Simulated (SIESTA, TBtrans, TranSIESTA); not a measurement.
# In chain with an S atom on top of one atom: electron transport, part 5 of 5

How does In chain with an S atom on top of one atom carry current as the voltage rises? The current runs along the third cell vector; the first and last atoms are layers of the leads.

SIESTA 5.4.2, TranSIESTA 5.4.2 and TBtrans 5.4.2; PBE, numerical atomic orbitals (DZP), PseudoDojo norm-conserving files converted to PSML; Green functions with half-infinite leads (the session's first sound run).

So far, transmission at the Fermi level: step 4 (transmission at zero bias) 1.09; step 11 (bias 0.8 V) 0.992; step 12 (bias 1 V) 0.993; step 15 (case bias reversed, bias -0.2 V) 1.08; step 16 (case bias reversed, bias -0.4 V) 0.989.

## (18) Transmission and current under bias, case bias reversed, bias -0.6 V

This step: PBE, numerical atomic orbitals (DZP), PseudoDojo norm-conserving files converted to PSML; open system by non-equilibrium Green functions (TBtrans 5.4.2).

TBT.fdf reads:

```
TS.Voltage -0.6 eV
%block TBT.k
  1 0 0 0.0
  0 1 0 0.0
  0 0 1 0.0
%endblock TBT.k
%block TBT.Contour.line
  from -2.0125 eV to 2.0125 eV
  delta 0.025 eV
  method mid-rule
%endblock TBT.Contour.line
TBT.T.Bulk true
TBT.DOS.Gf true
TBT.T.Eig 3
TBT.Elecs.Eta 0.0001 eV
TBT.DOS.A true
TBT.Current.Orb true
%include DEV.fdf
```

Launch:

```sh
> OMP_NUM_THREADS=1 mpirun -n 4 tbtrans TBT.fdf > reverse.tbt-0.6.out
```

The program printed:

```text
[set-up: chosen lines alone; mixer, timer, moment and ruler lines and repeats of a warning are left out throughout]
                           *  WELCOME TO TBtrans  *
reinit: Reading from file TBT.fdf
reinit: System Label: DEV
tbt: Number of transport k-points = 1
tbt: Electronic temperature (reference)             =  300.0000 K
tbt: Voltage                                        =   -0.6000 Volts
tbt:           >> Electrodes <<
tbt: >> Left
tbt:   Chemical shift                               =   -0.300000 eV
tbt:   Electronic temperature                       =  300.000000 K
[...]
tbt:   Chemical shift                               =    0.300000 eV
tbt:   Electronic temperature                       =  300.000000 K
tbt:   Electrode self-energy imaginary Eta          =  0.1000E-03 eV
ts:              >> TBtrans contour <<
 Left principal cell is perfect!
 Right principal cell is perfect!
Region (6): [A]-device
  [ 4 -- 9 ]
  [ 1 -- 3 ]
  [ 4 -- 5 ]
  [ 10 -- 12 ]
  [ 8 -- 9 ]
Region (3): [TRI] device region
tbt: [memory] sum of electrode and sparse: 949.520 kB
tbt: Estimated file size of DEV.TBT.nc: 5.660 MB
[...]
Currents (ensure entire Fermi function window):
Left -> Right, V [V] / I [A]: -.600000     V / -.235654E-04 A
Left -> Right, V [V] / P [W]: -.600000     V / -.722454E-05 W
```

It took 1.4 s on 4 MPI ranks of Arm Neoverse V2, shared host; peak memory 0.22 GiB.

One spin; bias -0.6 V; set to 0 where a lead has no channel. The transmission by energy, zero at the mean Fermi level:

energy (eV), transmission and a bar:
```
   -2.000       0.00 
   -1.900       0.00 
   -1.800       0.00 
   -1.700       0.00 
   -1.600       0.00 
   -1.500       0.00 
   -1.400       0.00 
   -1.300       0.00 
   -1.200       0.00 
   -1.100       0.00 
   -1.000       0.00 
   -0.900       0.41 #######
   -0.800       0.54 ##########
   -0.700       0.67 ############
   -0.600       0.78 ##############
   -0.500       0.86 ###############
   -0.400       0.95 #################
   -0.300       0.98 ##################
   -0.200       0.99 ##################
   -0.100       0.99 ##################
    0.000       0.99 ##################
    0.100       0.99 ##################
    0.200       1.09 ####################
    0.300       1.11 ####################
    0.400       1.12 ####################
    0.500       1.13 ####################
    0.600       1.15 #####################
    0.700       1.17 #####################
    0.800       1.20 ######################
    0.900       1.24 ######################
    1.000       1.28 #######################
    1.100       1.33 ########################
    1.200       1.37 #########################
    1.300       1.42 #########################
    1.400       1.47 ##########################
    1.500       1.51 ###########################
    1.600       1.55 ############################
    1.700       1.59 #############################
    1.800       1.62 #############################
    1.900       1.65 ##############################
    2.000       1.67 ##############################
```

The current is -47.1 μA for both spins, so I/V is 1.01 G0. TBtrans prints one spin, half of that.

## (19) Comparing the runs

Results by setting:

| bias (V) | current (A, both spins) |
| --- | --- |
| -0.6 | -4.71e-5 |
| -0.4 | -3.17e-5 |
| -0.2 | -1.64e-5 |
| 0.2 | 1.64e-5 |
| 0.4 | 3.17e-5 |
| 0.6 | 4.71e-5 |
| 0.8 | 6.26e-5 |
| 1 | 7.83e-5 |

The runs together. The transmission by energy, zero at the mean Fermi level:

| energy (eV) | -0.6 | -0.4 = 0.4 | 0.2 | 0.8 | 1 |
| --- | --- | --- | --- | --- | --- |
| -2.000 | 0 | 0 | 0 | 0 | 0 |
| -1.800 | 0 | 0 | 0 | 0 | 0 |
| -1.600 | 0 | 0 | 0 | 0.702 | 0.822 |
| -1.400 | 0 | 0 | 0 | 0 | 0 |
| -1.200 | 0 | 0 | 0 | 0 | 0 |
| -1.000 | 0 | 0.486 | 0.587 | 0 | 0 |
| -0.800 | 0.543 | 0.563 | 0.569 | 0.484 | 0 |
| -0.600 | 0.783 | 0.772 | 0.764 | 0.796 | 0.878 |
| -0.400 | 0.954 | 0.896 | 0.890 | 0.966 | 0.969 |
| -0.200 | 0.985 | 0.984 | 0.978 | 0.986 | 0.988 |
| 0.000 | 0.991 | 0.989 | 1.08 | 0.992 | 0.993 |
| 0.200 | 1.09 | 1.10 | 1.09 | 0.991 | 0.994 |
| 0.400 | 1.12 | 1.11 | 1.10 | 1.13 | 1.15 |
| 0.600 | 1.15 | 1.14 | 1.13 | 1.16 | 1.18 |
| 0.800 | 1.20 | 1.19 | 1.19 | 1.22 | 1.24 |
| 1.000 | 1.28 | 1.27 | 1.27 | 1.29 | 1.31 |
| 1.200 | 1.37 | 1.37 | 1.36 | 1.38 | 1.39 |
| 1.400 | 1.47 | 1.47 | 1.46 | 1.47 | 1.48 |
| 1.600 | 1.55 | 1.55 | 1.55 | 1.55 | 1.56 |
| 1.800 | 1.62 | 1.62 | 1.62 | 1.62 | 1.62 |
| 2.000 | 1.67 | 1.67 | 1.67 | 1.67 | 1.67 |

## (20) The I-V curve, case bias reversed

This step: PBE, numerical atomic orbitals (DZP), PseudoDojo norm-conserving files converted to PSML; open system by non-equilibrium Green functions (SIESTA post-processed).

Current through one cell, both spins against bias:

| bias (V) | self-consistent (μA) | from the zero-bias transmission (μA) |
| --- | --- | --- |
| 0.000 | 0 | 0 |
| -0.200 | -16.4 | -16.7 |
| -0.400 | -31.7 | -33.0 |
| -0.600 | -47.1 | -48.7 |

## (21) Outcome

```json
{
  "conductance, first run": "1.09 G₀",
  "current at 1 V, first run": "78.3 μA",
  "current at -0.6 V, bias reversed": "-47.1 μA"
}
```

In words: The junction conducts 1.09 G0 at zero bias and carries 78.3 μA at 1 V. At ±0.6 V the two polarities carry the same current, as the symmetry of the junction demands. The junction passes 36 % of what the lead's channels allow. At 1 V the self-consistent current is 0.98 times what the zero-bias transmission gives. The geometry stands as built, unrelaxed; at zero bias the first case bears forces up to 0.87 eV/Å on atoms away from the electrode layers. The leads are evenly spaced chains of single atoms, an idealisation: real ones can dimerise or buckle, and some carry moments. Of the session's 32 records, 14 are not shown: repeated electrode runs and relaxations, cycles of the same form as earlier ones, some side tests of settings, or summaries that rest on unsound runs.

[Logs are printed without paths, hosts, clocks, repeated set-up lines and the standing remarks that a program may print on its own settings, such as how far it seeks lower states.]

[Hosts, paths, dates, database ids (printed as entryN), source tags and the programs' standing remarks are cut or masked in the printed files.]

[The hand estimate by Mott's formula is printed only where it lies within 25 % of the full integral.]
